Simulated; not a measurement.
## How many bands does the GW gap of MgH2 (P4_2/mnm) need?

Wanted: a G0W0 gap for MgH2 (P4_2/mnm) that is converged in bands and cutoff, or an estimate of the limit.

Program: an electronic-structure code. Level of theory: G0W0 on PBE, plane waves, PAW. Results are calculated unless marked as measured.

### Step 1. Starting point

Symmetry: P4_2/mnm, No. 136, tetragonal system. Conventional cell: a = 4.517 Å, b = 4.517 Å, c = 3.021 Å, α = 90.00°, β = 90.00°, γ = 90.00°. Nearest to Mg lie 6 H at 1.95 Å. Nearest to H lie 3 Mg at 1.95 Å. Farther neighbours are not listed.

The cell and positions come from the Crystallography Open Database and are kept as given unless a step says otherwise.

### Step 2. 161 empty bands, screening to 110 eV

G0W0 replaces the xc potential by the self-energy, built once from these orbitals. Only a window of levels is corrected, while the sums run over the empty bands that the input names. This step takes hard PAW files.

input.yaml

```yaml
crystal:
  lattice:
    - [4.5168, 0.0, 0.0]
    - [0.0, 4.5168, 0.0]
    - [0.0, 0.0, 3.0205]
  atoms:
    - { symbol: Mg, position: [0.0, 0.0, 0.0] }
    - { symbol: Mg, position: [0.5, 0.5, 0.5] }
    - { symbol: H, position: [0.306, 0.306, 0.0] }
    - { symbol: H, position: [0.194, 0.806, 0.5] }
    - { symbol: H, position: [0.694, 0.694, 0.0] }
    - { symbol: H, position: [0.806, 0.194, 0.5] }
kpoints:
  mp_grid: { grid: [4, 4, 6] }
hamiltonian:
  xc: pbe
  pseudopotentials: { kind: paw, source: dft }
scf:
  occupations: { method: fixed }
gw:
  n_empty_bands: 161
  ecut_chi: 110.0
  qp_bands: [v2, c2]
  qp_kpoints: band_edges
  screening: { model: contour_deformation }
```

The run is started by

```bash
$ dft run input.yaml --threads 4 --pin off --max-ram 138240MiB --backend cuda --events-out ev --progress --plain --runs-dir out --devices 1 --max-vram 26GiB
```

Numbers of over 12 decimals in the logs are rounded to 6 here.

Log:

```text
GPUs: using 1 of 1 available (devices: 1).
Engine: dft, x86_64-unknown-linux-gnu
Pseudopotentials: kind: paw
Pseudopotential: Mg, paw, valence charge 10, recommended cutoff 620 eV (normal), Mg.paw
Pseudopotential: H, paw, valence charge 1, recommended cutoff 800 eV (normal), H.paw
Functional definition: PBE
  parameter kappa = 0.804
  parameter beta = 0.066725
  exchange = pbe_x(kappa = kappa, mu = beta*pi^2/3)
  correlation = pbe_c(beta = beta)
device memory: the entry about to start is reckoned to put 1.0 GiB on a device that reports 42.5 GiB free (of which the cap on the GPU budget leaves the run 26.0 GiB)
GPU FFT provider: cuFFT
GPU libraries: cuBLAS 13.8.2, cuFFT 12.4.0, cuSOLVER 12.3.4
Crystal: 6 atoms, lattice volume = 61.623 Å³
Basis set: ecut = 800 eV, 3153 PW (Γ)
Bands: 18, of which v1, the nominal top of the filled ones, is band 12 counted from 1 (11 counted from 0)
Symmetry: 16 space group operations
Space group: P42/mnm (ITA 136), of the structure as read, at distance tolerance 3.9e-5 Å
k-points: 24 of 96
Non-local potential: Mg, projectors of the file, l = 0: 2, l = 1: 3, l = 2: 1, l = 3: 1
Non-local potential: H, projectors of the file, l = 0: 2, l = 1: 1, l = 2: 1
PAW form: soft (Blöchl's): semilocal exchange-correlation on the pseudo side does not see the compensation charge
PAW one-centre angular grid: Mg, 194 points (default); XC on 64 Gauss nodes
PAW one-centre angular grid: H, 110 points (default); XC on 64 Gauss nodes
Initial density: superposition of atomic densities (chi_scale 0.1, normalization cell, long waves kept (reshape's long-wave potential 0.00 eV rms))
Initial wavefunctions: pseudopotential atomic-orbital guess
GPU buffer pool allocated for 60750 grid points (all kernels)
GPU transforms: local potential and band sums: pruned to the plane-wave sphere, on 45×45×27
Functional: x = pbe(κ = 0.804, μ = 0.219515), c = pbe(β = 0.066725)
SCF iter   1: F=—  HF=-3913.310600 eV  |F-HF|=—  |Δ(HF+E_count)|=         —  Δρ=7.92e-2  dr2=3.31e0  ethr=3.10e-3  ⟨swp⟩=3.9  Hψ=1918  notcnv=0  defer=82
preconditioner: auto → none  [insulator: Δε(μ)=4.795 eV  Ē_g=10.544 eV  n_scr=10 (ndim 8)  ℏωp=13.4 eV  f_vac=0.000  ε∞_Penn≈2.6]
SCF iter   2: F=—  HF=-3912.337599 eV  |F-HF|=—  |Δ(HF+E_count)|=   9.73e-1  Δρ=2.52e-2  dr2=3.66e-1  ethr=3.10e-3  ⟨swp⟩=2.0  Hψ=780  notcnv=0  defer=83
SCF iter   3: F=—  HF=-3912.246089 eV  |F-HF|=—  |Δ(HF+E_count)|=   9.15e-2  Δρ=2.62e-3  dr2=1.51e-3  ethr=1.52e-3  ⟨swp⟩=2.0  Hψ=532  notcnv=0  defer=92
SCF iter   4: F=—  HF=-3912.248325 eV  |F-HF|=—  |Δ(HF+E_count)|=   2.24e-3  Δρ=7.68e-4  dr2=1.32e-4  ethr=6.29e-6  ⟨swp⟩=2.6  Hψ=550  notcnv=0  defer=96
SCF iter   5: F=—  HF=-3912.248565 eV  |F-HF|=—  |Δ(HF+E_count)|=   2.40e-4  Δρ=2.27e-5  dr2=1.93e-7  ethr=5.51e-7  ⟨swp⟩=2.0  Hψ=528  notcnv=0  defer=96
SCF iter   6: F=-3912.248565 eV  HF=-3912.248565 eV  |F-HF|=6.50e-9  |Δ(HF+E_count)|=   2.51e-7  Δρ=3.09e-6  dr2=4.75e-9  ethr=4.17e-10  ⟨swp⟩=8.2  Hψ=1884  notcnv=0
SCF 1 converged in 6 iterations: F = -3912.248565 eV  dr2 = 4.75e-9
  greatest PAW one-centre occupation: 0.986 electrons in one spin orbital (limit 2), on the Mg atom at site 1 (counted from 0), in its partial waves of l = 0
device memory: the entry about to start is reckoned to put 1.0 GiB (of the 1.1 GiB reckoned in all, the device holds 0.1 GiB already) on a device that reports 42.3 GiB free (of which the cap on the GPU budget leaves the run 25.9 GiB)
NSCF: frozen V_eff on 24 k-points, pencils in batches of 32, up to order 72
the band table was solved once the SCF had ended and its energy, with any forces and stress, was formed, with the checks that follow a solve (2173 applications of the Hamiltonian). They found nothing against the state; the energy, forces and stress were not computed again (output.eigenvalues in the input reference)
device memory: the entry about to start is reckoned to put 5.4 GiB on a device that reports 42.4 GiB free (of which the cap on the GPU budget leaves the run 26.0 GiB)
NSCF: frozen V_eff on 24 k-points
G₀W₀ screening: q 1/24
[... further progress lines ...]
SCF converged after 6 iterations
Free energy (F): -3912.248565 eV
Harris-Foulkes:  -3912.248565 eV  (|F-HF|=6.50e-9)
Internal energy: -3912.248565 eV  (E = F + TS)
E sigma→0 (E₀):  -3912.248565 eV
Fermi energy:    1.710160 eV
--- Per-component energies (eV) ---
  E_band       = -753.846974
  E_kinetic    = 436.602189
  E_local      = -3279.002082  (includes V_loc(G=0)·N_el)
  E_nonlocal   = -207.493285
  E_hartree    = 1259.455552
  E_xc         = -147.879708
  E_vxc        = -191.059279  (∫ρ·V_xc dr)
  E_paw        = -554.796058  (= ΣΔE_a)
  E_vpaw       = -31.802545  (= ΣTr[D̂ρ^β])
  E_aug_tail   = -0.000129  (compensation charges beyond the density's cutoff)
  E_ewald      = -1419.135044
  E_smearing   = -0.000000  (= −TS)
  E_closure    = -0.000000  (closes the sum)
  Σ components = -3912.248565   (vs F -3912.248565, Δ=0.00e0)
--- Band table (eV; the first three rows and the last of 24) ---
  k-point 0: bands = [... 8 lower, -4.6494, 0.3387, 0.3387, 1.2693, 6.5058, 6.8519, 10.8793, 10.8793, ... 2 higher]
  k-point 1: bands = [... 8 lower, -4.2358, 0.6069, 0.6069, 1.2499, 6.9599, 6.9618, 9.9437, 11.0626, ... 2 higher]
  k-point 2: bands = [... 8 lower, -3.0398, 0.5389, 1.2633, 1.2633, 6.8705, 8.3291, 9.6111, 9.7040, ... 2 higher]
  k-point 23: bands = [... 8 lower, -0.1307, -0.1307, 0.8374, 0.8374, 5.6125, 5.6125, 5.9428, 5.9428, ... 2 higher]
--- G₀W₀: contour deformation, 6 samples at zero and on the imaginary axis and 1 off it, 96 q-points, 161 empty bands' worth ---
  eigenvalues of the whole cell's RPA ε∞ on this k-mesh (on a slab, of 1 + 4πα/V) = 3.6583, 3.6583, 3.6706; static W/v taken at q = 0 is 0.273045
  bands read: the sum over 173 bands ends inside a degenerate multiplet in 16 slots, whose members it reads at an even weight; the widest, k=0: bands 173 to 174 (counted from 1) at 1/2 each
  gw.qp_kpoints: band_edges: 17 of 24 stored k-points solved, in 1 pass; an edge of the gap read off the rows below is read off those points alone
    valence top: of the k-points left out ik 18 came nearest to being solved in a further pass, in band 12 (counted from 1, as in the quasiparticle table): it holds the edge there only if its correction is more favourable than any solved in that band by at least 0.725 eV; those differ by 0.148 eV
    conduction bottom: of the k-points left out ik 18 came nearest to being solved in a further pass, in band 13 (counted from 1, as in the quasiparticle table): it holds the edge there only if its correction is more favourable than any solved in that band by at least 0.712 eV; those differ by 0.379 eV
    ik  band        ε_KS         Σx   Σc(E_QP)       V_xc       Z   E_QP_lin       E_QP  E_QP is
     0    11      0.3387   -15.4103     2.7117   -11.2564  0.7525    -1.1434    -1.1036  root
     0    12      1.2693   -15.0620     2.1768   -11.6090  0.7649    -0.0320    -0.0069  root
     0    13      6.5058    -2.8998    -3.5457    -6.8214  0.8188     6.8832     6.8817  root
     0    14      6.8519    -5.9581    -3.6319   -10.2359  0.8023     7.5023     7.4977  root
     1    11      0.6069   -15.3562     2.6083   -11.3214  0.7559    -0.8563    -0.8196  root
     1    12      1.2499   -15.2456     2.2632   -11.6731  0.7638    -0.0864    -0.0595  root
     1    13      6.9599    -5.9215    -3.7454   -10.3683  0.8039     7.6669     7.6613  root
     1    14      6.9618    -2.8135    -3.6214    -6.8227  0.8167     7.3512     7.3495  root
     2    11      1.2633   -15.3145     2.3824   -11.5448  0.7629    -0.1547    -0.1239  root
     2    12      1.2633   -15.3145     2.3824   -11.5448  0.7629    -0.1547    -0.1239  root
     2    13      6.8705    -5.5239    -3.9054   -10.1707  0.8077     7.6183     7.6118  root
     2    14      8.3291    -2.5673    -3.8480    -6.8270  0.8084     8.7431     8.7408  root
     3    11      1.6909   -15.4035     2.2737   -11.7629  0.7662     0.2964     0.3241  root
     3    12      1.6909   -15.4035     2.2737   -11.7629  0.7662     0.2964     0.3241  root
     3    13      8.0076    -5.5865    -4.0941   -10.4355  0.7959     8.7706     8.7625  root
     3    14      8.0076    -5.5865    -4.0941   -10.4355  0.7959     8.7706     8.7625  root
     4    11      0.6056   -15.3618     2.6135   -11.3191  0.7559    -0.8604    -0.8236  root
     4    12      1.7102   -15.2734     2.2207   -11.7101  0.7672     0.3411     0.3676  root
     4    13      6.5051    -4.5827    -3.6226    -8.7626  0.8116     7.0658     7.0624  root
     4    14      8.2268    -3.9489    -3.8811    -8.3716  0.8013     8.7723     8.7684  root
     5    11      0.8433   -15.3337     2.5269   -11.3920  0.7586    -0.6059    -0.5715  root
     5    12      1.6921   -15.3254     2.2453   -11.7301  0.7668     0.3152     0.3421  root
     5    13      6.9293    -4.5293    -3.7231    -8.8361  0.8095     7.5170     7.5131  root
     5    14      8.5420    -4.1681    -3.9345    -8.6735  0.7981     9.1176     9.1130  root
[...]
19    11      0.7832   -14.8873     2.4375   -11.0659  0.7595    -0.6336    -0.6007  root
    19    12      0.7832   -14.8873     2.4375   -11.0659  0.7595    -0.6336    -0.6007  root
    19    13      5.9910    -4.8157    -3.5939    -8.9638  0.8099     6.5485     6.5452  root
    19    14      5.9910    -4.8157    -3.5939    -8.9638  0.8099     6.5485     6.5452  root
    23    11      0.8374   -15.0527     2.5097   -11.1194  0.7594    -0.6211    -0.5863  root
    23    12      0.8374   -15.0527     2.5097   -11.1194  0.7594    -0.6211    -0.5863  root
    23    13      5.6125    -5.2675    -3.6204    -9.5169  0.8117     6.2456     6.2414  root
    23    14      5.6125    -5.2675    -3.6204    -9.5169  0.8117     6.2456     6.2414  root
```

It took 19 s on 1 × NVIDIA H100 80GB HBM3 (shared by 3 runs) with 4 threads of AMD EPYC 7R13 (Zen 3), shared host; peak memory 1.3 GiB.

Reading the cycles: dr2 is the Hartree energy of the density residual (eV), the measure of convergence; HF is the Harris–Foulkes estimate of the energy, which meets the free energy F at convergence.

Numbers from this step:

```
bands summed                                 : 173
RPA ε∞ on this mesh (eigenvalues)            : 3.658, 3.658, 3.671
plane waves in the screening matrix          : 161
q-points in the mesh                         : 96
G0W0 gap on the mesh                         : 5.874 eV
k of the valence top                         : 0, 0.25, 0
k of the conduction bottom                   : -0.5, -0.5, -0.5
starting gap on the mesh                     : 3.902 eV
Z at the valence top                         : 0.7672
Z at the conduction bottom                   : 0.8117
least direct G0W0 gap on the computed points : 6.669 eV
```

The gap on the mesh goes from 3.90 eV to 5.87 eV, a correction of +1.97 eV. Between the two edge states, bare exchange in place of the xc potential would open the gap by 7.81 eV, and correlation takes back 5.84 eV.

### Step 3. 366 empty bands, screening to 190 eV

Bands and screening cutoff are moved together, since each hides the error of the other.

input.yaml, as its differences from that of step 2:

```diff
@@ -20,4 +20,4 @@
 gw:
-  n_empty_bands: 161
-  ecut_chi: 110.0
+  n_empty_bands: 366
+  ecut_chi: 190.0
   qp_bands: [v2, c2]
```

Log:

```text
GPUs: using 1 of 1 available (devices: 1).
[...]
GPU FFT provider: cuFFT
GPU libraries: cuBLAS 13.8.2, cuFFT 12.4.0, cuSOLVER 12.3.4
Crystal: 6 atoms, lattice volume = 61.623 Å³
Basis set: ecut = 800 eV, 3153 PW (Γ)
Bands: 18, of which v1, the nominal top of the filled ones, is band 12 counted from 1 (11 counted from 0)
Symmetry: 16 space group operations
[...]
k-points: 24 of 96
[...]
GPU buffer pool allocated for 60750 grid points (all kernels)
[...]
SCF iter   1: F=—  HF=-3913.310600 eV  |F-HF|=—  |Δ(HF+E_count)|=         —  Δρ=7.92e-2  dr2=3.31e0  ethr=3.10e-3  ⟨swp⟩=3.9  Hψ=1918  notcnv=0  defer=82
[...]
SCF iter   6: F=-3912.248565 eV  HF=-3912.248565 eV  |F-HF|=6.50e-9  |Δ(HF+E_count)|=   2.51e-7  Δρ=3.09e-6  dr2=4.75e-9  ethr=4.17e-10  ⟨swp⟩=8.2  Hψ=1884  notcnv=0
SCF 1 converged in 6 iterations: F = -3912.248565 eV  dr2 = 4.75e-9
[...]
NSCF: frozen V_eff on 24 k-points, pencils in batches of 32, up to order 72
[...]
NSCF: frozen V_eff on 24 k-points
G₀W₀ screening: q 1/24
[... further progress lines ...]
SCF converged after 6 iterations
Free energy (F): -3912.248565 eV
[...]
Internal energy: -3912.248565 eV  (E = F + TS)
E sigma→0 (E₀):  -3912.248565 eV
Fermi energy:    1.710160 eV
[...]
--- Band table (eV; the first three rows and the last of 24) ---
  k-point 0: bands = [... 8 lower, -4.6494, 0.3387, 0.3387, 1.2693, 6.5058, 6.8519, 10.8793, 10.8793, ... 2 higher]
  k-point 1: bands = [... 8 lower, -4.2358, 0.6069, 0.6069, 1.2499, 6.9599, 6.9618, 9.9437, 11.0626, ... 2 higher]
  k-point 2: bands = [... 8 lower, -3.0398, 0.5389, 1.2633, 1.2633, 6.8705, 8.3291, 9.6111, 9.7040, ... 2 higher]
  k-point 23: bands = [... 8 lower, -0.1307, -0.1307, 0.8374, 0.8374, 5.6125, 5.6125, 5.9428, 5.9428, ... 2 higher]
[...]
0    11      0.3387   -15.4103     2.6106   -11.2564  0.7515    -1.2509    -1.2047  root
     0    12      1.2693   -15.0620     2.0507   -11.6090  0.7639    -0.1638    -0.1330  root
     0    13      6.5058    -2.8998    -3.5748    -6.8214  0.8189     6.8539     6.8526  root
     0    14      6.8519    -5.9581    -3.7134   -10.2359  0.8018     7.4196     7.4161  root
     1    11      0.6069   -15.3562     2.5014   -11.3214  0.7548    -0.9696    -0.9266  root
     1    12      1.2499   -15.2456     2.1373   -11.6731  0.7627    -0.2183    -0.1855  root
     1    13      6.9599    -5.9215    -3.8164   -10.3683  0.8035     7.5947     7.5903  root
     1    14      6.9618    -2.8135    -3.6509    -6.8227  0.8168     7.3215     7.3200  root
[...]
23    11      0.8374   -15.0527     2.3931   -11.1194  0.7583    -0.7442    -0.7029  root
    23    12      0.8374   -15.0527     2.3931   -11.1194  0.7583    -0.7442    -0.7029  root
    23    13      5.6125    -5.2675    -3.6603    -9.5169  0.8116     6.2051     6.2015  root
    23    14      5.6125    -5.2675    -3.6603    -9.5169  0.8116     6.2051     6.2015  root
```

Wall time 31 s (1 × NVIDIA H100 80GB HBM3 (shared by 3 runs) with 4 threads); peak memory 2 GiB; 56 s of CPU time.

This step gave:

- bands summed: 378
- RPA ε∞ on this mesh (eigenvalues): 3.659, 3.659, 3.672
- plane waves in the screening matrix: 359
- q-points in the mesh: 96
- G0W0 gap on the mesh: 5.970 eV
- k of the valence top: 0, 0.25, 0
- k of the conduction bottom: -0.5, -0.5, -0.5
- starting gap on the mesh: 3.902 eV
- Z at the valence top: 0.7660
- Z at the conduction bottom: 0.8116
- least direct G0W0 gap on the computed points: 6.753 eV

Against the run with 4×4×6 mesh, 161 empty bands, screening to 110 eV, hard PAW files, the gap moves by +0.10 eV.

### Step 4. 620 empty bands, screening to 270 eV

input.yaml, as its differences from that of step 3:

```diff
@@ -20,4 +20,4 @@
 gw:
-  n_empty_bands: 366
-  ecut_chi: 190.0
+  n_empty_bands: 620
+  ecut_chi: 270.0
   qp_bands: [v2, c2]
```

Log:

```text
GPUs: using 1 of 1 available (devices: 1).
[...]
GPU FFT provider: cuFFT
GPU libraries: cuBLAS 13.8.2, cuFFT 12.4.0, cuSOLVER 12.3.4
Crystal: 6 atoms, lattice volume = 61.623 Å³
Basis set: ecut = 800 eV, 3153 PW (Γ)
Bands: 18, of which v1, the nominal top of the filled ones, is band 12 counted from 1 (11 counted from 0)
Symmetry: 16 space group operations
[...]
k-points: 24 of 96
[...]
1    14      6.9618    -2.8135    -3.6596    -6.8227  0.8168     7.3126     7.3113  root
[...]
23    11      0.8374   -15.0527     2.3528   -11.1194  0.7581    -0.7868    -0.7432  root
    23    12      0.8374   -15.0527     2.3528   -11.1194  0.7581    -0.7868    -0.7432  root
    23    13      5.6125    -5.2675    -3.6677    -9.5169  0.8114     6.1976     6.1941  root
    23    14      5.6125    -5.2675    -3.6677    -9.5169  0.8114     6.1976     6.1941  root
[key lines of the parts left out:]
SCF converged after 6 iterations
Free energy (F): -3912.248565 eV
Fermi energy:    1.710160 eV
```

Elapsed: 42 s, on 1 × NVIDIA H100 80GB HBM3 (shared by 3 runs) with 4 threads; peak memory 3.2 GiB.

This step gave:

```
bands summed                                 : 632
RPA ε∞ on this mesh (eigenvalues)            : 3.659, 3.659, 3.672
plane waves in the screening matrix          : 609
G0W0 gap on the mesh                         : 6.009 eV
k of the valence top                         : 0, 0.25, 0
k of the conduction bottom                   : -0.5, -0.5, -0.5
starting gap on the mesh                     : 3.902 eV
least direct G0W0 gap on the computed points : 6.788 eV
```

Against the run with 4×4×6 mesh, 366 empty bands, screening to 190 eV, hard PAW files, the gap moves by +0.04 eV.

(Continued in part 2 of 2.)

[Paths, hosts, dates, memory and timing lines, banners, echoed tables and standing remarks are left out of the program output.]

[Logs are printed without paths, hosts, clocks, repeated set-up lines and the standing remarks that a program may print on its own settings, such as how far it seeks lower states.]

[Runs of the session that timed out or met a known fault of the program may be left out.]

[Cells called generated may have been cut or substituted from an entry of the Crystallography Open Database or the Materials Project.]

[Hosts, paths, dates, database ids (printed as entryN), source tags and the programs' standing remarks are cut or masked in the printed files.]
